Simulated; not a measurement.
# Li2V in the C11b ordering: lattice stability ahead of a resistivity run, part 2 of 4

The plan: relax Li2V in the C11b ordering, check its phonons, and, if the lattice is stable, compute its Eliashberg function and ρ(T).

DFT PBE, scalar-relativistic, plane waves, PAW.

So far. Step 2 (Relaxation): The largest force is now 5.5e-5 eV/Å and the largest stress component 0.0080 GPa. The relaxed cell has a = 2.458, c = 14.797 Å (conventional setting).

The structure was built from a prototype and need not be the compound's stable phase.

### 3. Relaxing cell and atoms

The cell moved far, so the relaxation is started again from the new cell to confirm it.

input.yaml

```yaml
crystal:
  lattice:
    - [2.4575249512, 0.0, 1.2235e-06]
    - [0.0, 2.4575249512, 1.2235e-06]
    - [1.2287587923, 1.2287587923, 7.3984332425]
  atoms:
    - { symbol: V, position: [0.0, 0.0, 0.0] }
    - { symbol: Li, position: [0.662310184, 0.662310184, 0.675379632] }
    - { symbol: Li, position: [0.337689816, 0.337689816, 0.324620368] }
kpoints:
  mp_grid: { grid: [12, 12, 12] }
hamiltonian:
  xc: pbe
scf:
  occupations: { method: gaussian, width: 0.1 }
output:
  forces: true
  stress: true
  eigenvalues: true
  write_density: true
  write_potential: true
  elf: true
  volumetric_format: npy
relax:
  adjacent_minimum: "off"
  f_tol: 0.005
  max_steps: 80
  cell: { stress_tol: 0.05 }
```

On the command line:

```
$ dft run input.yaml --threads 4 --pin off --max-ram 8192MiB --backend cpu --events-out ev --progress --plain --runs-dir out
```

Numbers of over 12 decimals in the logs are rounded to 6 here.

Output:

```text
[the first part of the log is left out]
  E_vxc        = -190.916224  (∫ρ·V_xc dr)
  E_paw        = -1156.026905  (= ΣΔE_a)
  E_vpaw       = -224.995655  (= ΣTr[D̂ρ^β])
  E_aug_tail   = 0.000294  (compensation charges beyond the density's cutoff)
  E_ewald      = -928.295779
  E_smearing   = -0.016693  (= −TS)
  E_closure    = 0.000000  (closes the sum)
  Σ components = -3320.708593   (vs F -3320.708593, Δ=0.00e0)
--- Forces (eV/Å), atoms counted from 1 ---
  atom   1  V     -0.00000000     0.00000000     0.00000000
  atom   2  Li    -0.00000000    -0.00000000     0.00026890
  atom   3  Li     0.00000000     0.00000000    -0.00026890
  max |Σ_I F_I| component: 6.51e-19 eV/Å
--- Stress (GPa, compression-positive) ---
        0.026725      -0.000000       0.000000
       -0.000000       0.026725       0.000000
        0.000000       0.000000       0.018847
  P = ⅓ Tr σ = 0.0241 GPa (0.241 kbar)
--- Band table (eV; the first three rows and the last of 163) ---
[...]
--- Relaxed structure (3 steps of the walk, 2 accepted, 1 SCFs on fresh bases) ---
[...]
cell:  # Å, volume = 44.7767 Å³
    - [2.457790, -3.045918005144014e-13, 1.2236197978004054e-6]
    - [-3.0459180051429485e-13, 2.457790, 1.2236197978001915e-6]
    - [1.228891, 1.228891, 7.412466]
  atoms:
    - { symbol: V, position: [0, 0, 0] }
    - { symbol: Li, position: [0.662647, 0.662647, 0.674707] }
    - { symbol: Li, position: [0.337353, 0.337353, 0.325293] }
```

The job ended after 5.4 s (4 threads of Intel Xeon Platinum 8375C at 2.90GHz (Ice Lake), shared host; peak memory 0.5 GiB; 20 s of CPU time).

The steps of the relaxation:

```
step  energy less that of the first step (eV)  largest force component (eV/Å)  pressure (GPa)  volume (Å³)
   1                                   0.0000                          0.0200            0.16        44.68
   2                                   0.0017                          0.0781           -0.17        44.76
   3                                  -0.0002                          0.0003            0.02        44.78
   4                                  -0.0002                          0.0003            0.02        44.78
```

The log counts 1 steps on a newly chosen plane-wave basis, not all of them marked here; energy and pressure can jump at such steps. Relaxation step 2 was tried and not accepted.

```
conventional cell, symmetrised  before   after  change
                         a (Å)   2.458   2.458  +0.0 %
                         b (Å)   2.458   2.458  +0.0 %
                         c (Å)  14.797  14.825  +0.2 %
              volume (Å³/atom)   14.89   14.93  +0.2 %
```

The relaxed structure:

```xyz
3
Lattice="2.4578 0.0000 0.0000 0.0000 2.4578 0.0000 1.2289 1.2289 7.4125" Properties=species:S:1:pos:R:3 pbc="T T T"
V     0.0000    0.0000    0.0000
Li    2.4578    2.4578    5.0012
Li    1.2289    1.2289    2.4112
```

Numbers from this step:

- pressure: 0.02410 GPa
- volume per atom: 14.93 Å³

Valence density in the ac plane of the cell as run, not the conventional one, at fractional y = 0.000, with atoms of V within 0.2 Å of it. It is the smooth field of the valence electrons, not physical close to the nuclei.

Values in e/Å³, 24 rows by 13 columns, each cell a mean:
```
12 11  8  4  1  1  0  0  0  1  3  6 10
 5  5  3  2  1  0  0  0  0  0  1  2  3
 1  1  1  0  0  0  0  0  0  0  0  0  1
 0  0  0  0  0  0  0  0  0  0  0  0  0
 0  0  0  0  0  0  0  0  0  0  0  0  0
 0  0  0  0  0  0  0  0  0  0  0  0  0
 0  0  0  0  0  0  0  0  0  0  0  0  0
 0  0  0  0  0  0  0  0  0  0  0  0  0
 0  0  0  0  0  0  0  0  0  0  0  0  0
 0  0  0  0  0  0  0  0  0  0  0  0  0
 0  0  0  0  0  0  0  0  0  0  0  0  0
 0  0  0  0  0  0  0  0  0  0  0  0  0
 0  0  0  0  0  0  0  0  0  0  0  0  0
 0  0  0  0  0  0  0  0  0  0  0  0  0
 0  0  0  0  0  0  0  0  0  0  0  0  0
 0  0  0  0  0  0  0  0  0  0  0  0  0
 0  0  0  0  0  0  0  0  0  0  0  0  0
 0  0  0  0  0  0  0  0  0  0  0  0  0
 0  0  0  0  0  0  0  0  0  0  0  0  0
 0  0  0  0  0  0  0  0  0  0  0  0  0
 0  0  0  0  0  0  0  0  0  0  0  0  0
 2  2  1  0  0  0  0  0  0  0  1  2  2
 9  7  4  2  1  0  0  0  1  1  3  6  9
16 14  9  4  1  1  0  0  1  2  4  9 14
```
Columns run along a (2.5 Å), rows up along c (7.6 Å). Atoms in or near the plane, at fractional coordinates: V at (0.00, 0.00).

ELF in the ac plane of the cell as run, not the conventional one, at fractional y = 0.000, with atoms of V within 0.2 Å of it. It is the smooth field of the valence electrons, not physical close to the nuclei.

Values, 24 rows by 13 columns, each cell a mean:
```
0.74 0.75 0.75 0.67 0.44 0.24 0.24 0.26 0.22 0.34 0.58 0.72 0.75
0.66 0.67 0.60 0.44 0.25 0.17 0.24 0.31 0.24 0.19 0.27 0.45 0.59
0.26 0.27 0.22 0.15 0.13 0.18 0.30 0.40 0.36 0.24 0.15 0.14 0.20
0.16 0.15 0.16 0.18 0.23 0.33 0.44 0.52 0.52 0.44 0.33 0.24 0.18
0.37 0.36 0.36 0.39 0.42 0.47 0.51 0.54 0.54 0.53 0.49 0.45 0.40
0.54 0.55 0.56 0.54 0.52 0.46 0.40 0.35 0.32 0.34 0.39 0.45 0.50
0.47 0.55 0.57 0.54 0.44 0.30 0.17 0.10 0.09 0.09 0.12 0.20 0.34
0.34 0.48 0.53 0.50 0.37 0.19 0.07 0.04 0.05 0.04 0.04 0.06 0.16
0.29 0.45 0.53 0.52 0.42 0.25 0.10 0.04 0.03 0.03 0.03 0.05 0.12
0.39 0.53 0.60 0.60 0.55 0.44 0.28 0.16 0.10 0.08 0.08 0.13 0.23
0.56 0.62 0.66 0.67 0.65 0.61 0.54 0.45 0.38 0.33 0.34 0.39 0.47
0.65 0.65 0.65 0.65 0.65 0.65 0.65 0.64 0.62 0.61 0.61 0.62 0.64
0.61 0.56 0.51 0.48 0.48 0.51 0.56 0.61 0.65 0.67 0.67 0.67 0.65
0.46 0.32 0.20 0.15 0.14 0.17 0.25 0.38 0.52 0.60 0.63 0.62 0.57
0.31 0.15 0.06 0.04 0.03 0.04 0.06 0.15 0.31 0.47 0.55 0.55 0.47
0.29 0.12 0.04 0.04 0.04 0.04 0.03 0.07 0.19 0.38 0.50 0.52 0.45
0.43 0.27 0.13 0.07 0.06 0.06 0.06 0.11 0.25 0.41 0.52 0.55 0.53
0.53 0.46 0.36 0.27 0.22 0.21 0.23 0.31 0.41 0.50 0.55 0.57 0.57
0.47 0.48 0.49 0.50 0.49 0.49 0.50 0.50 0.50 0.49 0.48 0.47 0.47
0.22 0.25 0.32 0.40 0.49 0.55 0.54 0.48 0.38 0.30 0.24 0.21 0.21
0.15 0.13 0.14 0.20 0.32 0.43 0.45 0.36 0.23 0.15 0.13 0.14 0.16
0.53 0.44 0.29 0.18 0.17 0.28 0.34 0.25 0.16 0.18 0.31 0.46 0.54
0.75 0.73 0.65 0.47 0.27 0.22 0.28 0.24 0.21 0.38 0.61 0.72 0.75
0.69 0.73 0.76 0.68 0.45 0.25 0.25 0.25 0.26 0.48 0.71 0.76 0.73
```
Columns run along a (2.5 Å), rows up along c (7.6 Å). Atoms in or near the plane, at fractional coordinates: V at (0.00, 0.00).

Electrostatic potential energy in the ac plane of the cell as run, not the conventional one, at fractional y = 0.000, with atoms of V within 0.2 Å of it. With pseudopotentials it is smooth inside the atoms' cores, unlike the true potential.

Ten even steps from '0' (-26 eV) to '9' (9 eV), each cell a mean:
```
2100157863001
0001478886310
4345789998865
8888999999998
9999999999999
9999999999999
9999999888999
9999998888889
9999999888889
9999999988899
9999999999999
9999999999999
9999999999999
9999999999999
9988888999999
9988888899999
9998888999999
9999999999999
9999999999999
9999999999999
6788999998766
0135789875210
1001478852001
3200157751012
```
Columns run along a (2.5 Å; values clipped at the 3rd and 97th percentile), rows up along c (7.6 Å). Atoms in or near the plane, at fractional coordinates: V at (0.00, 0.00).

The largest force is now 2.7e-4 eV/Å and the largest stress component 0.027 GPa.

### 4. Tight relaxation

Residual forces and stress shift phonon frequencies, so the cell is relaxed again, with tight thresholds and the mesh and smearing of this input.

input.yaml

```yaml
crystal:
  lattice:
    - [2.4577900037, 0.0, 1.2236e-06]
    - [0.0, 2.4577900037, 1.2236e-06]
    - [1.2288913115, 1.2288913115, 7.4124659947]
  atoms:
    - { symbol: V, position: [0.0, 0.0, 0.0] }
    - { symbol: Li, position: [0.6626465172, 0.6626465172, 0.6747069657] }
    - { symbol: Li, position: [0.3373534828, 0.3373534828, 0.3252930343] }
kpoints:
  mp_grid: { grid: [12, 12, 12] }
hamiltonian:
  xc: pbe
scf:
  occupations: { method: methfessel_paxton, width: 0.2 }
output:
  forces: true
  stress: true
  eigenvalues: true
relax:
  adjacent_minimum: "off"
  f_tol: 0.001
  max_steps: 60
  cell: { stress_tol: 0.01 }
```

Output:

```text
[the first part of the log is left out]
  E_vxc        = -190.921869  (∫ρ·V_xc dr)
  E_paw        = -1156.038763  (= ΣΔE_a)
  E_vpaw       = -225.016932  (= ΣTr[D̂ρ^β])
  E_aug_tail   = 0.000294  (compensation charges beyond the density's cutoff)
  E_ewald      = -928.121216
  E_smearing   = -0.003915  (= −TS)
  E_closure    = 0.000000  (closes the sum)
  Σ components = -3320.702468   (vs F -3320.702468, Δ=0.00e0)
--- Forces (eV/Å), atoms counted from 1 ---
  atom   1  V      0.00000000    -0.00000000     0.00000000
[...]
P = ⅓ Tr σ = -0.0025 GPa (-0.025 kbar)
--- Band table (eV; the first three rows and the last of 163) ---
[...]
--- Relaxed structure (4 steps of the walk, 3 accepted, 1 SCFs on fresh bases) ---
[...]
cell:  # Å, volume = 44.7643 Å³
    - [2.457433, -3.045448100791271e-13, 1.2234367079447273e-6]
    - [-3.0454481007912526e-13, 2.457433, 1.2234367079447234e-6]
    - [1.228713, 1.228713, 7.412568]
  atoms:
    - { symbol: V, position: [0, 0, 0] }
    - { symbol: Li, position: [0.662623, 0.662623, 0.674755] }
    - { symbol: Li, position: [0.337377, 0.337377, 0.325245] }
```

Run time: 6.2 s. Hardware: 4 threads; peak memory 0.5 GiB; 22 s of CPU time.

Little changed from the start: no atom moved by 0.005 Å and no cell edge by 0.1 %.

Numbers from this step:

```
pressure        : -0.002517 GPa
volume per atom : 14.92 Å³
```

The largest force is now 1.1e-4 eV/Å and the largest stress component 0.0037 GPa, small enough for phonons.

(Continued in part 3 of 4.)

[Logs are printed without paths, hosts, clocks, repeated set-up lines and the standing remarks that a program may print on its own settings, such as how far it seeks lower states.]

[Hosts, paths, dates, database ids (printed as entryN), source tags and the programs' standing remarks are cut or masked in the printed files.]
